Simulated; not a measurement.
# La on Os(0001): change of the work function, part 3 of 4

How does one ordered layer of La (fcc site) change the work function of Os(0001), and what dipole does each adsorbate carry?

Plane-wave DFT, LDA, built-in PAW.

So far, work function, upper face (eV): step 2 (the clean slab) 5.67; step 3 (17 atoms, coverage 0.25 ML, cell 2x2) 2.38.

## Step 5: The slab at 0.25 ML, atoms frozen

This step: plane-wave DFT, LDA, built-in PAW.

To see where the charge goes, the covered slab, the bare substrate and the adsorbate layer are each run at the same frozen positions and on the same grid.

File input.yaml:

```yaml
crystal:
  lattice:
    - [5.48, 0.0, 0.0]
    - [2.74, 4.7458192128, 0.0]
    - [0.0, 0.0, 27.6812717965]
  atoms:
    - { symbol: Os, position: [0.3333333333, 0.3333333333, 0.3251295701] }
    - { symbol: Os, position: [0.0, 0.0, 0.4032773524] }
    - { symbol: Os, position: [0.3342576416, 0.3342576416, 0.4801068608] }
    - { symbol: Os, position: [-0.0060556671, -0.0060556671, 0.5554218804] }
    - { symbol: Os, position: [0.3333333333, 0.8333333333, 0.3251295701] }
    - { symbol: Os, position: [0.0, 0.5, 0.4032773524] }
    - { symbol: Os, position: [0.3342576416, 0.8314847168, 0.4801068608] }
    - { symbol: Os, position: [-0.0060556671, 0.5121113342, 0.5554218804] }
    - { symbol: Os, position: [0.8333333333, 0.3333333333, 0.3251295701] }
    - { symbol: Os, position: [0.5, 0.0, 0.4032773524] }
    - { symbol: Os, position: [0.8314847168, 0.3342576416, 0.4801068608] }
    - { symbol: Os, position: [0.5121113342, -0.0060556671, 0.5554218804] }
    - { symbol: Os, position: [0.8333333333, 0.8333333333, 0.3251295701] }
    - { symbol: Os, position: [0.5, 0.5, 0.4032773524] }
    - { symbol: Os, position: [0.8333333333, 0.8333333333, 0.4775710977] }
    - { symbol: Os, position: [0.5, 0.5, 0.5565909891] }
    - { symbol: La, position: [0.1666666667, 0.1666666667, 0.6370431887] }
kpoints:
  mp_grid: { grid: [7, 7, 1] }
hamiltonian:
  xc: lda
scf:
  occupations: { method: fermi_dirac, width: 0.1 }
  convergence: { dr2_threshold: 1.0e-08 }
efield:
  axis: 3
  dipole_correction: true
  ramp_position: 0.97
  ramp_width: 0.06
output:
  write_potential: true
  write_density: true
  volumetric_format: npy
```

Launch:

```console
$ dft run input.yaml --threads 4 --pin off --max-ram 6144MiB --backend cpu --events-out ev --progress --plain --runs-dir out
```

Numbers of over 12 decimals in the logs are rounded to 6 here.

Log:

```text
[...]
Crystal: 17 atoms, lattice volume = 719.909 Å³
Basis set: ecut = 420 eV, 13971 PW (Γ)
Bands: 161, of which v1, the nominal top of the filled ones, is band 134 counted from 1 (133 counted from 0)
Symmetry: 6 space group operations
[...]
k-points: 8 of 49 (time reversal used)
[...]
SCF iter   1: F=—  HF=-183962.280788 eV  |F-HF|=—  |Δ(HF+E_count)|=         —  Δρ=7.25e-3  dr2=9.50e-1  ethr=1.77e-3  p=0.516 e·Å  D=1.30e-1 V/Å  ΔV_dip=-3.59 eV  dr2_dipole=5.30e-3  V_vac-E_F(+/−)=2.14/5.73 eV  ⟨swp⟩=9.0  Hψ=6226  notcnv=0
[...]
SCF iter  10: F=-183962.240491 eV  HF=-183962.240491 eV  |F-HF|=4.37e-10  |Δ(HF+E_count)|=   6.08e-9  Δρ=8.26e-7  dr2=8.50e-9  ethr=3.75e-12  p=0.478 e·Å  D=1.20e-1 V/Å  ΔV_dip=-3.32 eV  dr2_dipole=6.09e-12  V_vac-E_F(+/−)=2.38/5.71 eV  ⟨swp⟩=8.4  Hψ=4039  notcnv=0
SCF 1 converged in 10 iterations: F = -183962.240491 eV  dr2 = 8.50e-9
[...]
SCF converged after 10 iterations
Free energy (F): -183962.240491 eV
[...]
Internal energy: -183961.774471 eV  (E = F + TS)
E sigma→0 (E₀):  -183962.007481 eV
Entropy (-TS):   -0.466020 eV (-27.413 meV/atom)
Fermi energy:    6.050258 eV
Dipole field:    D = 0.120083 V/Å  (p = 0.477746 e·Å, saw-weighted, corrected)
Work function:   Φ+ = 2.3818 eV   Φ− = 5.7059 eV
[...]
--- Band table (eV; the first three rows and the last of 8) ---
  k-point 0: bands = [... 130 lower, 6.4055, 6.7995, 6.7995, 6.8008, 7.1366, 7.1366, 7.2578, 7.4424, ... 23 higher]
  k-point 1: bands = [... 130 lower, 6.2854, 6.3407, 6.4445, 6.4977, 6.6323, 6.7248, 6.9291, 7.1381, ... 23 higher]
  k-point 2: bands = [... 130 lower, 5.6492, 5.8490, 6.0082, 6.1265, 6.4255, 6.5433, 6.5774, 6.7609, ... 23 higher]
  k-point 7: bands = [... 130 lower, 5.3897, 5.5554, 5.6878, 5.7093, 5.7254, 6.1217, 6.2812, 6.5839, ... 23 higher]
```

Run time: 38 s. Hardware: 4 threads of Arm Neoverse V2, shared host; peak memory 2.7 GiB.

The column dr2 measures how far the density is from self-consistency, as an energy; F and HF (Harris–Foulkes) agree once it is small.

The work function of the upper face is 2.38 eV.

## Step 6: The substrate of the 0.25 ML cell alone

System of this step: La/Os(0001), substrate alone, atoms held. The cell holds 16 atoms: 16 Os. Cell: a = 5.480 Å, b = 5.480 Å, c = 27.681 Å, α = 90.0°, β = 90.0°, γ = 60.0°. Vacuum lies along c.

The second part, atoms unmoved.

Edit input.yaml of step 5 so:

```diff
@@ -22,3 +22,2 @@
     - { symbol: Os, position: [0.5, 0.5, 0.5565909891] }
-    - { symbol: La, position: [0.1666666667, 0.1666666667, 0.6370431887] }
 kpoints:
```

Log:

```text
[...]
Crystal: 16 atoms, lattice volume = 719.909 Å³
Basis set: ecut = 420 eV, 13971 PW (Γ)
Bands: 154, of which v1, the nominal top of the filled ones, is band 128 counted from 1 (127 counted from 0)
Symmetry: 6 space group operations
[...]
k-points: 8 of 49 (time reversal used)
[...]
SCF iter   1: F=—  HF=-177884.017328 eV  |F-HF|=—  |Δ(HF+E_count)|=         —  Δρ=6.64e-3  dr2=1.12e0  ethr=1.77e-3  p=0.008 e·Å  D=1.91e-3 V/Å  ΔV_dip=-0.05 eV  dr2_dipole=3.02e-3  V_vac-E_F(+/−)=5.73/5.78 eV  ⟨swp⟩=9.9  Hψ=6147  notcnv=0
[...]
SCF iter   9: F=-177883.985244 eV  HF=-177883.985244 eV  |F-HF|=2.59e-9  |Δ(HF+E_count)|=   6.20e-8  Δρ=9.30e-7  dr2=8.88e-9  ethr=3.91e-12  p=0.004 e·Å  D=1.04e-3 V/Å  ΔV_dip=-0.03 eV  dr2_dipole=1.86e-11  V_vac-E_F(+/−)=5.70/5.73 eV  ⟨swp⟩=6.5  Hψ=3743  notcnv=0
SCF 1 converged in 9 iterations: F = -177883.985244 eV  dr2 = 8.88e-9
[...]
SCF converged after 9 iterations
Free energy (F): -177883.985244 eV
[...]
Internal energy: -177883.562425 eV  (E = F + TS)
E sigma→0 (E₀):  -177883.773835 eV
Entropy (-TS):   -0.422818 eV (-26.426 meV/atom)
Fermi energy:    4.070913 eV
Dipole field:    D = 0.001042 V/Å  (p = 0.004147 e·Å, saw-weighted, corrected)
Work function:   Φ+ = 5.7027 eV   Φ− = 5.7315 eV
[...]
--- Band table (eV; the first three rows and the last of 8) ---
  k-point 0: bands = [... 124 lower, 4.5448, 4.5448, 4.5754, 5.4663, 5.4663, 5.5141, 5.5625, 5.5625, ... 22 higher]
  k-point 1: bands = [... 124 lower, 4.3102, 4.4828, 4.5460, 4.5745, 4.6764, 4.7516, 5.2875, 5.3626, ... 22 higher]
  k-point 2: bands = [... 124 lower, 3.6346, 3.8804, 3.8973, 4.0061, 4.3653, 4.7082, 4.7890, 4.8168, ... 22 higher]
  k-point 7: bands = [... 124 lower, 3.4174, 3.4757, 3.6743, 3.7034, 3.7815, 3.8431, 3.8685, 4.3948, ... 22 higher]
```

It took 32 s on 4 threads; peak memory 2.5 GiB; 2 min of CPU time.

Numbers from this step:

```yaml
energy_at_zero_smearing: -177883.7738 eV
work_function_upper_face: 5.703 eV
work_function_lower_face: 5.732 eV
dipole_along_the_normal: 0.004147 e·Å
step_between_the_vacuum_levels: -0.02885 eV
```

The work function of the upper face is 5.70 eV.

## Step 7: The adsorbate layer of the 0.25 ML cell alone

System of this step: La/Os(0001), adsorbate layer alone, atoms held. The cell holds 1 atom: 1 La. Cell: a = 5.480 Å, b = 5.480 Å, c = 27.681 Å, α = 90.0°, β = 90.0°, γ = 60.0°. Vacuum lies along c.

The third part; a free layer of atoms may carry a moment, so spin is on.

input.yaml, the sections that differ from step 6:

```yaml
crystal:
  lattice:
    - [5.48, 0.0, 0.0]
    - [2.74, 4.7458192128, 0.0]
    - [0.0, 0.0, 27.6812717965]
  atoms:
    - { symbol: La, position: [0.1666666667, 0.1666666667, 0.6370431887], spin: 1.0 }
magnetization:
  spin_polarized: true
# kpoints, hamiltonian, scf, efield, output: as in step 6
```

Log:

```text
[...]
Crystal: 1 atoms, lattice volume = 719.909 Å³
Basis set: ecut = 420 eV, 13971 PW (Γ)
Bands: 10, of which v1, the nominal top of the filled ones, is band 6 counted from 1 (5 counted from 0)
Symmetry: 12 space group operations
k-points: 8 of 49
[...]
Starting moments: Σ|m| = 1 μB on 1 of 1 site
[...]
SCF iter   1: F=—  HF=-6073.027817 eV  |F-HF|=—  |Δ(HF+E_count)|=         —  Δρ=3.32e-2 (↑3.32e-2 ↓6.15e-3)  dr2=1.37e1  dr2_m=1.23e0  M=1.539 μB ∫|m|=1.539 μB  β_m=0.55  ethr=3.10e-3  p=0.000 e·Å  D=3.31e-9 V/Å  ΔV_dip=-0.00 eV  dr2_dipole=9.87e-11  V_vac-E_F(+/−)=4.29/4.29 eV  ⟨swp⟩=7.2  Hψ=3691  notcnv=0
[...]
automatic band count: the SCF goes on with 14 bands, as 10 were too few: the levels above may hold too much charge
[...]
spin=Collinear: LDOS preconditioning applied to the charge; magnetization (m = ρ↑ − ρ↓) channel mixes plain (no charge-response kernel on spin).
SCF iter   2: F=—  HF=-6072.507597 eV  |F-HF|=—  |Δ(HF+E_count)|=   5.20e-1  Δρ=1.60e-2 (↑1.60e-2 ↓6.92e-3)  dr2=5.02e0  dr2_m=1.40e-1  M=1.372 μB ∫|m|=1.372 μB  β_m=0.44  ethr=3.10e-3  p=-0.000 e·Å  D=-4.43e-5 V/Å  ΔV_dip=0.00 eV  dr2_dipole=6.43e-7  V_vac-E_F(+/−)=3.89/3.89 eV  ⟨swp⟩=3.1  Hψ=679  notcnv=0  defer=2
density mixer auto → msr1: a metal under ldos (density of states about μ 6.56 of a free-electron gas's, 28 screened modes)
SCF iter   3: F=—  HF=-6072.141537 eV  |F-HF|=—  |Δ(HF+E_count)|=   3.66e-1  Δρ=1.06e-2 (↑9.37e-3 ↓1.06e-2)  dr2=1.11e-1  dr2_m=6.50e-1  M=1.021 μB ∫|m|=1.021 μB  β_m=0.72  ethr=3.10e-3  p=-0.000 e·Å  D=-2.83e-5 V/Å  ΔV_dip=0.00 eV  dr2_dipole=5.27e-7  V_vac-E_F(+/−)=3.28/3.28 eV  ⟨swp⟩=3.6  Hψ=647  notcnv=0  defer=2
[...]
SCF iter  20: F=-6072.287024 eV  HF=-6072.287024 eV  |F-HF|=4.46e-11  |Δ(HF+E_count)|=   5.20e-9  Δρ=3.86e-8 (↑3.86e-8 ↓1.17e-8)  dr2=5.30e-11  dr2_m=1.48e-12  M=1.096 μB ∫|m|=1.096 μB  ethr=4.37e-12  p=0.000 e·Å  D=2.27e-7 V/Å  ΔV_dip=-0.00 eV  dr2_dipole=4.35e-12  V_vac-E_F(+/−)=3.12/3.12 eV  ⟨swp⟩=1.0  Hψ=1005  notcnv=0
SCF 1 converged in 20 iterations: F = -6072.287024 eV  dr2 = 5.30e-11
[...]
SCF converged after 20 iterations
an eigenvalue changed by more than its tolerance at an iteration that met the thresholds in force, so the SCF went on 2 times, its first undamped step at iteration 18: the last check found none over its tolerance
Magnetization: 1.0956 μB (6.0478 up, 4.9522 down)
Absolute magnetization: 1.0956 μB (∫|ρ↑−ρ↓|, with the PAW one-centre terms)
[...]
Per-site moments (μB) at R_I (Å): [(0.910617, 2.260500)]
Free energy (F): -6072.287024 eV
[...]
Internal energy: -6071.975959 eV  (E = F + TS)
E sigma→0 (E₀):  -6072.131492 eV
Entropy (-TS):   -0.311065 eV (-311.065 meV/atom)
Fermi energy:    -2.251153 eV
Dipole field:    D = -0.000001 V/Å  (p = -0.000005 e·Å, saw-weighted, corrected)
Work function:   Φ+ = 3.1175 eV   Φ− = 3.1175 eV
[...]
--- Band table (eV; the first three rows and the last of 16) ---
  k-point 0 ↑: bands = [... 2 lower, -20.5323, -20.5323, -4.0187, -2.2303, -1.9573, -1.9181, -1.9181, -1.9145, ... 12 higher]
  k-point 1 ↑: bands = [... 2 lower, -20.5355, -20.5331, -3.8463, -2.1930, -2.0473, -1.9892, -1.9164, -1.9145, ... 12 higher]
  k-point 2 ↑: bands = [... 2 lower, -20.5428, -20.5350, -3.3834, -2.2069, -2.1650, -2.0727, -1.9277, -1.9178, ... 12 higher]
  k-point 7 ↓: bands = [... 2 lower, -20.2590, -20.2547, -2.1191, -1.9886, -1.8236, -1.7271, -1.7131, -1.6779, ... 12 higher]
```

Elapsed: 14 s, on 4 threads; peak memory 1 GiB.

This step gave:

* energy at zero smearing: -6072.1315 eV
* total moment: 1.096 μB
* site moments: 0.9106 μB
* work function, upper face: 3.118 eV
* dipole along the normal: -4.98e-6 e·Å

Site moment by atom:

| atom | site moment (μB) |
| --- | --- |
| La1 | 0.911 |

The free layer carries a moment of 1.1 μB a cell.

## Step 8: Density difference at 0.25 ML

This step: plane-wave DFT, LDA, built-in PAW; density difference on adsorption.

The densities of the parts are taken from that of the whole and averaged over planes; the first moment of what is left gives the step in the potential.

This step gave:

- largest charge moved: 0.01474 e/Å²
- potential step from the moved charge: -3.295 eV

The electron density difference oscillates, so the rows of the table below give means over windows of 0.94 Å about each position, cut where the curve ends. Its maxima inside the range that stand out by 2 % of the span (Å: e/Å³): 9.66: 7.3e-4, 11.10: 4.2e-4, 12.83: 0.00246, 13.70: 0.00301, 14.71: 0.00121, 15.43: -0.00242, 16.44: 0.0302, 18.60: -0.00164. Its minima: 10.67: -5.5e-4, 11.68: -8.1e-4, 13.26: -0.00200, 14.27: -0.00427, 15.14: -0.00699, 15.71: -0.0123, 17.73: -0.0116, 19.32: -0.00321.

Planar mean, whole system less its parts. Table of electron density difference by z; means over each step:

| z (Å) | electron density difference (e/Å³) |
| --- | --- |
| 6.11 | 0 |
| 7.05 | 1.5e-5 |
| 7.99 | 6.9e-5 |
| 8.93 | -2.9e-4 |
| 9.87 | 2.9e-4 |
| 10.81 | -1.6e-4 |
| 11.75 | -4.4e-4 |
| 12.69 | 7.9e-4 |
| 13.63 | 2.3e-4 |
| 14.57 | -0.00208 |
| 15.51 | -0.00617 |
| 16.45 | 0.0215 |
| 17.39 | -0.00449 |
| 18.33 | -0.00480 |
| 19.27 | -0.00286 |
| 20.21 | -0.00135 |
| 21.15 | -2.5e-4 |
| 22.09 | -2.6e-5 |
| 23.03 | -7.0e-8 |

Planar mean, whole system less its parts. Table of electrons moved below z by z:

z (Å), electrons moved below z (e/Å²) and a bar from the least value:
```
        6     0.0000 ##########
        7     0.0000 ##########
        8     0.0001 ##########
        9    -0.0001 ##########
       10     0.0001 ##########
       11    -0.0001 ##########
       12    -0.0005 #########
       13     0.0004 ##########
       14     0.0006 ###########
       15    -0.0016 ########
       16    -0.0071 
       17     0.0145 ##############################
       18     0.0067 ###################
       19     0.0035 ###############
       20     0.0009 ###########
       21     0.0001 ##########
       22     0.0000 ##########
       23     0.0000 ##########
```

## Step 9: A changed input

This step: plane-wave DFT, LDA, built-in PAW, but for the change named below.

System of this step: La/Os(0001). The cell holds 17 atoms: 16 Os and 1 La. Cell: a = 5.480 Å, b = 5.480 Å, c = 27.681 Å, α = 90.0°, β = 90.0°, γ = 60.0°. Vacuum lies along c. The cell carries charge +1.

A run with a changed input: it repeats the earlier run at 0.25 ML with hamiltonian.dispersion to d3bjatm, total_charge to 1, scf.mixing.algorithm to anderson and scf.mixing.beta to 0.1; its output block differs too.

File input.yaml:

```yaml
crystal:
  lattice:
    - [5.48, 0.0, 0.0]
    - [2.74, 4.7458192128, 0.0]
    - [0.0, 0.0, 27.6812717965]
  atoms:
    - { symbol: Os, position: [0.3333333333, 0.3333333333, 0.3251295701] }
    - { symbol: Os, position: [0.0, 0.0, 0.4032773524] }
    - { symbol: Os, position: [0.3333333333, 0.3333333333, 0.4801690324] }
    - { symbol: Os, position: [0.0, 0.0, 0.5546187291] }
    - { symbol: Os, position: [0.3333333333, 0.8333333333, 0.3251295701] }
    - { symbol: Os, position: [0.0, 0.5, 0.4032773524] }
    - { symbol: Os, position: [0.3333333333, 0.8333333333, 0.4801690324] }
    - { symbol: Os, position: [0.0, 0.5, 0.5546187291] }
    - { symbol: Os, position: [0.8333333333, 0.3333333333, 0.3251295701] }
    - { symbol: Os, position: [0.5, 0.0, 0.4032773524] }
    - { symbol: Os, position: [0.8333333333, 0.3333333333, 0.4801690324] }
    - { symbol: Os, position: [0.5, 0.0, 0.5546187291] }
    - { symbol: Os, position: [0.8333333333, 0.8333333333, 0.3251295701] }
    - { symbol: Os, position: [0.5, 0.5, 0.4032773524] }
    - { symbol: Os, position: [0.8333333333, 0.8333333333, 0.4801690324] }
    - { symbol: Os, position: [0.5, 0.5, 0.5546187291] }
    - { symbol: La, position: [0.1666666667, 0.1666666667, 0.6748704299] }
kpoints:
  mp_grid: { grid: [7, 7, 1] }
hamiltonian:
  xc: lda
  dispersion: d3bjatm
scf:
  occupations: { method: fermi_dirac, width: 0.1 }
  convergence: { dr2_threshold: 1.0e-08 }
  mixing: { algorithm: anderson, beta: 0.1 }
efield:
  axis: 3
  dipole_correction: true
  ramp_position: 0.97
  ramp_width: 0.06
relax:
  f_tol: 0.02
  max_steps: 60
  constraints: [{ sites: [0, 1, 4, 5, 8, 9, 12, 13] }]
output:
  bader: true
  dos: { projected: true, e_range: [-8, 4] }
  write_potential: true
  write_density: true
  volumetric_format: npy
total_charge: 1
```

Log:

```text
Error: efield: with total_charge ≠ 0 without external_charges — the saw-weighted dipole of a charged cell depends on the ramp position (the isolated-slab reference a dipole correction restores does not exist for a charged slab), so the field energy is ill-defined under the jellium convention; neutralise the cell or drop the efield: block, which crystal.periodic lets a charged slab do
```

It took 0.02 s on 4 threads; peak memory 0.04 GiB.

The input was rejected at the start.

The program's message: “Error: efield: with total_charge ≠ 0 without external_charges — the saw-weighted dipole of a charged cell depends on the ramp position (the isolated-slab reference a dipole correction restores does no …”

(Continued in part 4 of 4.)

[Logs are printed without paths, hosts, clocks, repeated set-up lines and the standing remarks that a program may print on its own settings, such as how far it seeks lower states.]

[Hosts, paths, dates, database ids (printed as entryN), source tags and the programs' standing remarks are cut or masked in the printed files.]

[Maps of the electrostatic potential energy from the program leave out the sawtooth potential of an applied field or a dipole correction, so their vacuum need not be flat; planar profiles and work functions include it.]
